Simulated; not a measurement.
Computed results, one entry a study.

```json
{"subject": "Hf(0001) / 6.0 Å vacuum / Zr(0001) under bias", "lattice_ang": [[3.1967, 0.0, 0.0], [-1.5984, 2.7684, 0.0], [0.0, 0.0, 66.436]], "atoms": [["Hf", 0.3333, 0.6667, 0.1054], ["Hf", 0.6667, 0.3333, 0.1434], ["Hf", 0.3333, 0.6667, 0.1815], ["Hf", 0.6667, 0.3333, 0.2196], ["Hf", 0.3333, 0.6667, 0.2576], ["Hf", 0.6667, 0.3333, 0.2957], ["Hf", 0.3333, 0.6667, 0.3338], ["Hf", 0.6667, 0.3333, 0.3718], ["Hf", 0.3333, 0.6667, 0.4099], ["Hf", 0.6667, 0.3333, 0.448], ["Zr", 0.6667, 0.3333, 0.5383], ["Zr", 0.3333, 0.6667, 0.5779], ["Zr", 0.6667, 0.3333, 0.6175], ["Zr", 0.3333, 0.6667, 0.6571], ["Zr", 0.6667, 0.3333, 0.6967], ["Zr", 0.3333, 0.6667, 0.7362], ["Zr", 0.6667, 0.3333, 0.7758], ["Zr", 0.3333, 0.6667, 0.8154], ["Zr", 0.6667, 0.3333, 0.855], ["Zr", 0.3333, 0.6667, 0.8946]], "method": "plane-wave DFT, PBEsol, PAW files; density and current solved under bias between two reservoirs (Landauer), atoms on ideal sites; PAW set soft_1 (and 1 further level or step)", "program": "unnamed code", "settings_of_one_run": "cutoff 420 eV, 7×7×1 k-mesh, Fermi-Dirac occupations, smearing width 0.1 eV, left face Hf(0001), right face Zr(0001), gap 6 A, plane to plane, PAW set soft 1", "cost": "2 runs, 19 min in all on 8 threads of Arm Neoverse V1, shared host (the runs of this entry)", "notes": "The program’s warnings: xc potential rough in thin density. Spin-orbit coupling is left out, which matters for Hf.", "results": {"conductance_at_0_v": "7.1e13 S/m²", "current_density_at_minus_1_v": "-4.17e13 A/m²", "current_density_at_minus_0p5_v": "-1.11e13 A/m²", "current_density_at_0p5_v": "2.98e13 A/m²", "current_density_at_1_v": "6.43e13 A/m²", "voltage_drop_at_1_v": "0.901 V"}}
```

[Logs are printed without paths, hosts, clocks, repeated set-up lines and the standing remarks that a program may print on its own settings, such as how far it seeks lower states.]

[Hosts, paths, dates, database ids (printed as entryN), source tags and the programs' standing remarks are cut or masked in the printed files.]
